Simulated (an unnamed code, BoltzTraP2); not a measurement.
# Carriers in LaBi (invented, zincblende type)

Wanted: the gap, valleys, effective masses and constant-relaxation-time transport of LaBi (invented, zincblende type).

Main program and level: unnamed code; DFT PBEsol, scalar-relativistic, plane waves, PAW.

## Step 1: The structure

The structure is cubic, space group F-43m (No. 216). Conventional cell: a = 8.268 Å, b = 8.268 Å, c = 8.268 Å, α = 90.00°, β = 90.00°, γ = 90.00°. Nearest to La lie 4 Bi at 3.58 Å. Nearest to Bi lie 4 La at 3.58 Å. Farther neighbours are not listed.

Structure file:

```cif
data_structure
_symmetry_space_group_name_H-M 'P 1'
_symmetry_Int_Tables_number 1
_cell_length_a 5.8461
_cell_length_b 5.8461
_cell_length_c 5.8461
_cell_angle_alpha 60.000
_cell_angle_beta 60.000
_cell_angle_gamma 60.000
_cell_volume 141.28
loop_
_atom_site_label
_atom_site_type_symbol
_atom_site_fract_x
_atom_site_fract_y
_atom_site_fract_z
_atom_site_occupancy
La1 La 0.00000 0.00000 0.00000 1
Bi2 Bi 0.75000 0.75000 0.75000 1
```

## Step 2: A first look on a coarse mesh

A coarse mesh with broad smearing shows cheaply whether there is a gap and how far the cell is from rest. The later settings follow from it.

File input.yaml:

```yaml
crystal:
  lattice:
    - [0.0, 4.13383, 4.13383]
    - [4.13383, 0.0, 4.13383]
    - [4.13383, 4.13383, 0.0]
  atoms:
    - { symbol: La, position: [0.0, 0.0, 0.0] }
    - { symbol: Bi, position: [0.75, 0.75, 0.75] }
kpoints:
  mp_grid: { grid: [4, 4, 4] }
hamiltonian:
  xc: pbesol
scf:
  occupations: { method: gaussian, width: 0.1 }
output:
  forces: true
  stress: true
  eigenvalues: true
```

Launch:

```bash
$ dft run input.yaml --threads 2 --pin off --max-ram 5120MiB --backend cpu --events-out ev --progress --plain --runs-dir out
```

Numbers of over 12 decimals in the logs are rounded to 6 here.

The program printed:

```text
Engine: dft, aarch64-unknown-linux-gnu
Pseudopotentials: kind: paw
Pseudopotential: La, paw, valence charge 11, recommended cutoff 420 eV (normal), La.paw
Pseudopotential: Bi, paw, valence charge 15, recommended cutoff 420 eV (normal), Bi.paw
Functional definition: PBEsol
  exchange = pbesol_x
  correlation = pbesol_c
Crystal: 2 atoms, lattice volume = 141.282 Å³
Basis set: ecut = 420 eV, 2733 PW (Γ), exchange–correlation on 80×80×80 points (8 copies of the dense FFT grid, shifted against one another)
Bands: 17, of which v1, the nominal top of the filled ones, is band 13 counted from 1 (12 counted from 0)
Symmetry: 24 space group operations
Space group: F-43m (ITA 216), of the structure as read, at distance tolerance 5.2e-5 Å
k-points: 8 of 64 (time reversal used)
Non-local potential: La, projectors of the file, l = 0: 3, l = 1: 2, l = 2: 2, l = 3: 3
Non-local potential: Bi, projectors of the file, l = 0: 2, l = 1: 2, l = 2: 2, l = 3: 2
PAW form: soft (Blöchl's): semilocal exchange-correlation on the pseudo side does not see the compensation charge
PAW frozen core: La, regenerated for the run's functional, and the local potential with it (the file was generated under x = pbe(κ = 0.804, μ = 0.219515), c = pbe(β = 0.066725))
PAW frozen core: Bi, regenerated for the run's functional, and the local potential with it (the file was generated under x = pbe(κ = 0.804, μ = 0.219515), c = pbe(β = 0.066725))
PAW one-centre angular grid: La, 590 points (default); XC on 64 Gauss nodes
PAW one-centre angular grid: Bi, 590 points (default); XC on 64 Gauss nodes
Initial density: superposition of atomic densities (neutral atoms: chi_scale 0, normalization atom), corrected by the library's trained network
Initial wavefunctions: pseudopotential atomic-orbital guess
Functional: x = pbesol(κ = 0.804, μ = 0.123457), c = pbesol(β = 0.046)
SCF iter   1: F=—  HF=-18403.108975 eV  |F-HF|=—  |Δ(HF+E_count)|=         —  Δρ=5.69e-3  dr2=9.06e-2  ethr=1.77e-3  ⟨swp⟩=4.0  Hψ=524  notcnv=0
preconditioner: auto → none  [insulator: Δε(μ)=1.019 eV  Ē_g=4.069 eV  σ=0.100 eV  W_gap=1.00  n_scr=14 (ndim 8)  ℏωp=8.8 eV  f_vac=0.168  D(μ)=0.00/eV (n_scr^D=0)  ε∞_Penn≈5.7]
SCF iter   2: F=—  HF=-18403.116831 eV  |F-HF|=—  |Δ(HF+E_count)|=   7.86e-3  Δρ=6.56e-3  dr2=1.64e-1  ethr=3.48e-4  ⟨swp⟩=3.1  Hψ=381  notcnv=0
SCF iter   3: F=—  HF=-18403.089337 eV  |F-HF|=—  |Δ(HF+E_count)|=   2.75e-2  Δρ=1.19e-3  dr2=3.91e-3  ethr=3.48e-4  ⟨swp⟩=2.8  Hψ=205  notcnv=0
SCF iter   4: F=—  HF=-18403.092240 eV  |F-HF|=—  |Δ(HF+E_count)|=   2.90e-3  Δρ=2.21e-3  dr2=8.24e-3  ethr=1.50e-5  ⟨swp⟩=3.0  Hψ=289  notcnv=0
SCF iter   5: F=—  HF=-18403.090053 eV  |F-HF|=—  |Δ(HF+E_count)|=   2.19e-3  Δρ=9.40e-4  dr2=1.56e-3  ethr=1.50e-5  ⟨swp⟩=3.0  Hψ=281  notcnv=0
SCF iter   6: F=—  HF=-18403.089779 eV  |F-HF|=—  |Δ(HF+E_count)|=   2.74e-4  Δρ=5.30e-4  dr2=4.94e-4  ethr=6.01e-6  ⟨swp⟩=1.8  Hψ=156  notcnv=0
SCF iter   7: F=—  HF=-18403.089646 eV  |F-HF|=—  |Δ(HF+E_count)|=   1.33e-4  Δρ=6.28e-5  dr2=6.07e-6  ethr=1.90e-6  ⟨swp⟩=2.0  Hψ=193  notcnv=0
SCF iter   8: F=—  HF=-18403.089656 eV  |F-HF|=—  |Δ(HF+E_count)|=   9.94e-6  Δρ=1.75e-5  dr2=4.10e-7  ethr=2.33e-8  ⟨swp⟩=2.0  Hψ=240  notcnv=0
SCF iter   9: F=-18403.089656 eV  HF=-18403.089656 eV  |F-HF|=6.49e-9  |Δ(HF+E_count)|=   1.22e-7  Δρ=2.44e-6  dr2=7.87e-9  ethr=3.85e-10  ⟨swp⟩=10.9  Hψ=853  notcnv=0
SCF 1 converged in 9 iterations: F = -18403.089656 eV  dr2 = 7.87e-9
  greatest PAW one-centre occupation: 0.986 electrons in one spin orbital (limit 2), on the Bi atom at site 1 (counted from 0), in its partial waves of l = 2
SCF converged after 9 iterations
Free energy (F): -18403.089656 eV
Harris-Foulkes:  -18403.089656 eV  (|F-HF|=6.49e-9)
Internal energy: -18403.089656 eV  (E = F + TS)
E sigma→0 (E₀):  -18403.089656 eV
Fermi energy:    3.371726 eV
--- Per-component energies (eV) ---
  E_band       = -322.214960
  E_kinetic    = 485.882349
  E_local      = -2798.250433  (includes V_loc(G=0)·N_el)
  E_nonlocal   = 658.456895
  E_hartree    = 984.569504
  E_xc         = -281.894317
  E_vxc        = -282.699723  (∫ρ·V_xc dr)
  E_paw        = -15840.183539  (= ΣΔE_a)
  E_vpaw       = -354.740236  (= ΣTr[D̂ρ^β])
  E_aug_tail   = -0.000467  (compensation charges beyond the density's cutoff)
  E_ewald      = -1611.928908
  E_core_change = 0.259262  (= ΣΔE_core)
  E_smearing   = -0.000000  (= −TS)
  E_closure    = -0.000000  (closes the sum)
  Σ components = -18403.089656   (vs F -18403.089656, Δ=0.00e0)
--- Forces (eV/Å), atoms counted from 1 ---
  atom   1  La     0.00000000    -0.00000000     0.00000000
  atom   2  Bi     0.00000000    -0.00000000     0.00000000
  max |Σ_I F_I| component: 2.87e-16 eV/Å
--- Stress (GPa, compression-positive) ---
       -5.516136       0.000000       0.000000
       -0.000000      -5.516136       0.000000
       -0.000000       0.000000      -5.516136
  P = ⅓ Tr σ = -5.5161 GPa (-55.161 kbar)
--- Band table (eV; the first three rows and the last of 8) ---
  k-point 0: bands = [... 9 lower, -5.9986, 2.4677, 2.4677, 2.4677, 3.8026, 4.0755, 4.0755, 4.0755]
  k-point 1: bands = [... 9 lower, -5.9421, 2.1096, 2.5619, 2.5619, 4.0206, 4.0657, 4.0666, 4.0666]
  k-point 2: bands = [... 9 lower, -5.8858, 2.0114, 2.6447, 2.6447, 4.0389, 4.0614, 4.0614, 4.0642]
  k-point 7: bands = [... 9 lower, -5.8487, 2.2031, 2.3657, 2.9150, 4.0514, 4.0614, 4.0623, 4.0667]
```

It took 1.6 s on 2 threads of Arm Neoverse V1, shared host; peak memory 0.35 GiB; 2.8 s of CPU time.

The column dr2 measures how far the density is from self-consistency, as an energy; F and HF (Harris–Foulkes) agree once it is small.

Numbers from this step:

* free energy: -18403.0897 eV
* pressure: -5.516 GPa
* energy per atom: -9201.5448 eV
* volume per atom: 70.64 Å³
* VBM k: 0.25, -0.5, -0.25
* CBM k: 0, 0, 0
* gap on the ground-state mesh: 0.8877 eV
* direct gap on the ground-state mesh: 1.136 eV

The cell starts stretched (-5.5 GPa), and the mesh shows a gap of 0.89 eV.

## Step 3: Relaxing the structure

Gaps and masses hang on the geometry, which is therefore relaxed at this level first.

input.yaml, the sections that differ from step 2:

```yaml
kpoints:
  mp_grid: { grid: [6, 6, 6] }
scf:
  occupations: { method: gaussian, width: 0.02 }
relax:
  adjacent_minimum: "off"
  f_tol: 0.005
  max_steps: 80
  cell: { stress_tol: 0.05 }
# crystal, hamiltonian, output: as in step 2
```

The program printed:

```text
[...]
Crystal: 2 atoms, lattice volume = 141.282 Å³
Basis set: ecut = 420 eV, 2733 PW (Γ), exchange–correlation on 80×80×80 points (8 copies of the dense FFT grid, shifted against one another)
Bands: 17, of which v1, the nominal top of the filled ones, is band 13 counted from 1 (12 counted from 0)
Symmetry: 24 space group operations
[...]
k-points: 16 of 216 (time reversal used)
[...]
SCF iter   1: F=—  HF=-18403.110333 eV  |F-HF|=—  |Δ(HF+E_count)|=         —  Δρ=5.69e-3  dr2=9.08e-2  ethr=1.77e-3  ⟨swp⟩=4.1  Hψ=1119  notcnv=0
[...]
SCF iter   9: F=-18403.090582 eV  HF=-18403.090582 eV  |F-HF|=7.72e-9  |Δ(HF+E_count)|=   1.37e-7  Δρ=2.72e-6  dr2=9.54e-9  ethr=3.85e-10  ⟨swp⟩=9.4  Hψ=1630  notcnv=0
SCF 1 converged in 9 iterations: F = -18403.090582 eV  dr2 = 9.54e-9
[...]
relax step   1: F+E_penalty+E_count = -18403.09058162 eV  Δ(F+E_penalty+E_count) = +0.000e0 eV  max|allowed force component| = 4.163e-17 eV/Å  Δτ_max = 0.0000 Å  P = -5.516 GPa  Ω = 141.282 Å³  (9 SCF iters, dr2 threshold 1.00e-7 eV, accepted)
Crystal: 2 atoms, lattice volume = 121.611 Å³
Basis set: ecut = 420 eV, 2421 PW (Γ), exchange–correlation on 80×80×80 points (8 copies of the dense FFT grid, shifted against one another)
[...]
iter 1 solved again at ethr=1.28e-4 eV; its pass at ethr=3.10e-3 eV (dr2=3.33e-2 eV) is discarded
SCF iter   1: F=—  HF=-18403.731114 eV  |F-HF|=—  |Δ(HF+E_count)|=         —  Δρ=3.65e-3  dr2=4.02e-2  ethr=1.28e-4  ⟨swp⟩=1.9  Hψ=2438  notcnv=0
eigensolver tolerance schedule calibrated: the retry pair's looser diagonalisation under-reported the residual by θ = 0.17 (0.12/decade); ethr = c·dr2/N_el runs at the constant in force after the calibration composes with the one it found (an armed cap, an earlier calibration), c = 6.5e-2
[...]
SCF iter   2: F=—  HF=-18403.726806 eV  |F-HF|=—  |Δ(HF+E_count)|=   4.31e-3  Δρ=2.83e-3  dr2=1.93e-2  ethr=1.00e-4  ⟨swp⟩=4.9  Hψ=736  notcnv=0
[...]
SCF iter   7: F=-18403.722615 eV  HF=-18403.722615 eV  |F-HF|=1.28e-9  |Δ(HF+E_count)|=   7.40e-8  Δρ=2.19e-6  dr2=5.75e-9  ethr=5.00e-10  ⟨swp⟩=7.9  Hψ=1376  notcnv=0
SCF 2 converged in 7 iterations: F = -18403.722615 eV  dr2 = 5.75e-9
relax step   2: F+E_penalty+E_count = -18403.72261547 eV  Δ(F+E_penalty+E_count) = -6.320e-1 eV  max|allowed force component| = 1.156e-17 eV/Å  Δτ_max = 0.0000 Å  P = -4.549 GPa  Ω = 121.611 Å³  energy of the carried Pulay correction = +7.665e-4 eV  (7 SCF iters, dr2 threshold 2.00e-7 eV, accepted)
Crystal: 2 atoms, lattice volume = 103.855 Å³
Basis set: ecut = 420 eV, 2085 PW (Γ), exchange–correlation on 80×80×80 points (8 copies of the dense FFT grid, shifted against one another)
[...]
SCF iter   6: F=-18404.103210 eV  HF=-18404.103210 eV  |F-HF|=5.72e-8  |Δ(HF+E_count)|=   1.04e-6  Δρ=8.29e-6  dr2=9.95e-8  ethr=7.69e-10  ⟨swp⟩=5.6  Hψ=1592  notcnv=0
SCF 3 converged in 6 iterations: F = -18404.103210 eV  dr2 = 9.95e-8
relax step   3: F+E_penalty+E_count = -18404.10320959 eV  Δ(F+E_penalty+E_count) = -3.806e-1 eV  max|allowed force component| = 9.252e-18 eV/Å  Δτ_max = 0.0000 Å  P = -1.880 GPa  Ω = 103.855 Å³  energy of the carried Pulay correction = +1.565e-3 eV  (6 SCF iters, dr2 threshold 2.00e-7 eV, accepted)
[...]
relax step   4: F+E_penalty+E_count = -18404.13599568 eV  Δ(F+E_penalty+E_count) = -3.279e-2 eV  max|allowed force component| = 1.156e-17 eV/Å  Δτ_max = 0.0000 Å  P = +1.056 GPa  Ω = 94.200 Å³  energy of the carried Pulay correction = +2.049e-3 eV  (6 SCF iters, dr2 threshold 2.00e-7 eV, accepted)
[...]
relax step   5: F+E_penalty+E_count = -18404.14515643 eV  Δ(F+E_penalty+E_count) = -9.161e-3 eV  max|allowed force component| = 1.156e-17 eV/Å  Δτ_max = 0.0000 Å  P = -0.106 GPa  Ω = 97.459 Å³  energy of the carried Pulay correction = +1.881e-3 eV  (6 SCF iters, dr2 threshold 2.00e-7 eV, accepted)
[...]
relax step   6: F+E_penalty+E_count = -18404.14527772 eV  Δ(F+E_penalty+E_count) = -1.213e-4 eV  max|allowed force component| = 1.156e-17 eV/Å  Δτ_max = 0.0000 Å  P = -0.005 GPa  Ω = 97.153 Å³  energy of the carried Pulay correction = +1.897e-3 eV  (5 SCF iters, dr2 threshold 2.79e-8 eV, accepted)
Basis set: ecut = 420 eV, 1917 PW (Γ), exchange–correlation on 72×72×72 points (8 copies of the dense FFT grid, shifted against one another)
[...]
SCF iter   7: F=-18404.143831 eV  HF=-18404.143831 eV  |F-HF|=0.00e0  |Δ(HF+E_count)|=  9.09e-11  Δρ=2.82e-8  dr2=3.28e-13  ethr=1.00e-12  ⟨swp⟩=6.5  Hψ=1385  notcnv=0
SCF 7 converged in 7 iterations: F = -18404.143831 eV  dr2 = 3.28e-13
relax step   7: F+E_penalty+E_count = -18404.14383112 eV  Δ(F+E_penalty+E_count) = +1.447e-3 eV  max|allowed force component| = 2.313e-17 eV/Å  Δτ_max = 0.0000 Å  P = -0.011 GPa  Ω = 97.153 Å³  stress off target by 1.15e-2 GPa  SCF on the basis re-selected at this cell (its energy is not comparable with the rows above)  (7 SCF iters)
basis re-selected at this cell: Δ(F+E_penalty+E_count) = +1.447e-3 eV, ΔP = -0.007 GPa vs the last step (what re-selecting the basis moved, of the pressure what is left beyond the Pulay correction that the steps carried, after the strain that the cell walked since its last selection, with what the two solves' SCF thresholds leave and, on support functions, any second-order correction that the steps lacked; it is no measure of the basis error at this ecutwfc). The dense FFT grid was sized anew with the basis: this SCF ran on 36×36×36 points, the steps before it on 40×40×40, so part of this shift can come from that change (see relax.cell in the input reference). [rest of the remark cut]
SCF converged after 7 iterations
Free energy (F): -18404.143831 eV
[...]
Internal energy: -18404.143831 eV  (E = F + TS)
E sigma→0 (E₀):  -18404.143831 eV
Fermi energy:    6.573986 eV
[...]
--- Stress (GPa, compression-positive) ---
       -0.011490      -0.000000      -0.000000
       -0.000000      -0.011490       0.000000
       -0.000000       0.000000      -0.011490
  P = ⅓ Tr σ = -0.0115 GPa (-0.115 kbar)
--- Band table (eV; the first three rows and the last of 16) ---
  k-point 0: bands = [... 9 lower, -3.5126, 5.0303, 5.0303, 5.0303, 7.2005, 8.0060, 8.0060, 8.0060]
  k-point 1: bands = [... 9 lower, -3.4154, 4.7638, 5.1201, 5.1201, 7.5958, 7.9789, 7.9789, 7.9962]
  k-point 2: bands = [... 9 lower, -3.2263, 4.5959, 5.2803, 5.2803, 7.8152, 7.9389, 7.9389, 7.9828]
  k-point 15: bands = [... 9 lower, -3.0057, 4.5260, 5.3919, 5.9887, 7.1593, 7.9467, 7.9660, 8.0119]
--- Relaxed structure (6 steps of the walk, 6 accepted, 1 SCFs on fresh bases) ---
  F+E_penalty+E_count = -18404.14383112 eV   max|allowed force component| = 2.313e-17 eV/Å   (the final SCF, on the basis selected at the relaxed cell)
  cell:  # Å, volume = 97.1531 Å³
    - [0, 3.648734, 3.648734]
    - [3.648734, 0, 3.648734]
    - [3.648734, 3.648734, 0]
  atoms:
    - { symbol: La, position: [0, 0, 0] }
    - { symbol: Bi, position: [0.75, 0.75, 0.75] }
```

The job ended after 17 s (2 threads; peak memory 0.39 GiB; 33 s of CPU time).

The steps of the relaxation:

```tsv
step	energy less that of the first step (eV)	largest force component (eV/Å)	pressure (GPa)	volume (Å³)
1	0.0000	0.0000	-5.52	141.28
2	-0.6320	0.0000	-4.55	121.61
3	-1.0126	0.0000	-1.88	103.86
4	-1.0454	0.0000	1.06	94.20
5	-1.0546	0.0000	-0.11	97.46
6	-1.0547	0.0000	0.00	97.15
7*	-1.0532	0.0000	-0.01	97.15
```

Relaxation steps marked * repeat the geometry before them on a plane-wave basis chosen anew for their cell, so energy and pressure can jump there.

Forces are held to the 24 operations that the run works with; a distortion that breaks them can't arise in this run.

```tsv
conventional cell, symmetrised	before	after	change
a (Å)	8.268	7.297	-11.7 %
b (Å)	8.268	7.297	-11.7 %
c (Å)	8.268	7.297	-11.7 %
volume (Å³/atom)	70.64	48.58	-31.2 %
```

Final coordinates:

```
La Bi
1.0
     0.00000    3.64873    3.64873
     3.64873    0.00000    3.64873
     3.64873    3.64873    0.00000
La Bi
1 1
Direct
  0.00000 0.00000 0.00000
  0.75000 0.75000 0.75000
```

Numbers from this step:

```yaml
free_energy: -18404.1438 eV
pressure: -0.01149 GPa
energy_per_atom: -9202.0719 eV
volume_per_atom: 48.58 Å³
vbm_k: 0.1667, -0.5, -0.3333
cbm_k: 0.1667, -0.5, -0.3333
gap_on_the_ground_state_mesh: 1.171 eV
direct_gap_on_the_ground_state_mesh: 1.171 eV
```

The relaxation ends with a pressure of -0.01 GPa.

## Step 4: Relaxing the structure

This relaxation starts from the cell in which the run before ended, with a plane-wave basis chosen for that cell.

input.yaml, the sections that differ from step 3:

```yaml
crystal:
  lattice:
    - [0.0, 3.6487339878, 3.6487339878]
    - [3.6487339878, 0.0, 3.6487339878]
    - [3.6487339878, 3.6487339878, 0.0]
  atoms:
    - { symbol: La, position: [0.0, 0.0, 0.0] }
    - { symbol: Bi, position: [0.75, 0.75, 0.75] }
output:
  forces: true
  stress: true
  eigenvalues: true
  write_density: true
  write_potential: true
  elf: true
  volumetric_format: npy
# kpoints, hamiltonian, scf, relax: as in step 3
```

The program printed:

```text
[...]
Crystal: 2 atoms, lattice volume = 97.153 Å³
Basis set: ecut = 420 eV, 1917 PW (Γ), exchange–correlation on 72×72×72 points (8 copies of the dense FFT grid, shifted against one another)
Bands: 17, of which v1, the nominal top of the filled ones, is band 13 counted from 1 (12 counted from 0)
Symmetry: 24 space group operations
[...]
k-points: 16 of 216 (time reversal used)
[...]
k-point 15: bands = [... 9 lower, -3.0057, 4.5260, 5.3919, 5.9887, 7.1593, 7.9467, 7.9660, 8.0119]
--- Relaxed structure (1 steps of the walk, 1 accepted, 1 SCFs on fresh bases) ---
[...]
cell:  # Å, volume = 97.1531 Å³
    - [0.0, 3.6487339878, 3.6487339878]
    - [3.6487339878, 0.0, 3.6487339878]
    - [3.6487339878, 3.6487339878, 0.0]
  atoms:
    - { symbol: La, position: [0.0, 0.0, 0.0] }
    - { symbol: Bi, position: [0.750000, 0.750000, 0.750000] }
[key lines of the parts left out:]
SCF converged after 6 iterations
Free energy (F): -18404.143831 eV
Fermi energy:    6.573986 eV
P = ⅓ Tr σ = -0.0115 GPa (-0.115 kbar)
```

Wall time 4.7 s (2 threads); peak memory 0.36 GiB; 8.5 s of CPU time.

Little changed from the start: no atom moved by 0.005 Å and no cell edge by 0.1 %.

## Step 5: Tight relaxation

The runs that follow take small differences, which need a base closer to rest than an ordinary relaxation gives.

input.yaml, the sections that differ from step 4:

```yaml
scf:
  occupations: { method: fixed }
output:
  forces: true
  stress: true
  eigenvalues: true
relax:
  adjacent_minimum: "off"
  f_tol: 0.001
  max_steps: 60
  cell: { stress_tol: 0.01 }
# crystal, kpoints, hamiltonian: as in step 4
```

The program printed:

```text
[...]
Crystal: 2 atoms, lattice volume = 97.153 Å³
Basis set: ecut = 420 eV, 1917 PW (Γ), exchange–correlation on 72×72×72 points (8 copies of the dense FFT grid, shifted against one another)
Bands: 17, of which v1, the nominal top of the filled ones, is band 13 counted from 1 (12 counted from 0)
Symmetry: 24 space group operations
[...]
k-points: 16 of 216 (time reversal used)
[...]
k-point 15: bands = [... 9 lower, -3.0014, 4.5297, 5.3961, 5.9934, 7.1635, 7.9522, 7.9716, 8.0176]
--- Relaxed structure (2 steps of the walk, 2 accepted, 1 SCFs on fresh bases) ---
[...]
cell:  # Å, volume = 97.1083 Å³
    - [0, 3.648174, 3.648174]
    - [3.648174, 0, 3.648174]
    - [3.648174, 3.648174, 0]
  atoms:
    - { symbol: La, position: [0, 0, 0] }
    - { symbol: Bi, position: [0.75, 0.75, 0.75] }
[key lines of the parts left out:]
SCF converged after 5 iterations
Free energy (F): -18404.143832 eV
Fermi energy:    5.993389 eV
P = ⅓ Tr σ = 0.0034 GPa (0.034 kbar)
```

Run time: 5.6 s. Hardware: 2 threads; peak memory 0.35 GiB; 11 s of CPU time.

Little changed from the start: no atom moved by 0.005 Å and no cell edge by 0.1 %.

This step gave:

```yaml
pressure: 0.003397 GPa
volume_per_atom: 48.55 Å³
gap_on_the_ground_state_mesh: 1.170 eV
direct_gap_on_the_ground_state_mesh: 1.170 eV
```

(Continued in part 2 of 2.)

[Launcher and loader lines and one remark on files are left out of these logs.]

[Logs are printed without paths, hosts, clocks, repeated set-up lines and the standing remarks that a program may print on its own settings, such as how far it seeks lower states.]

[Hosts, paths, dates, database ids (printed as entryN), source tags and the programs' standing remarks are cut or masked in the printed files.]
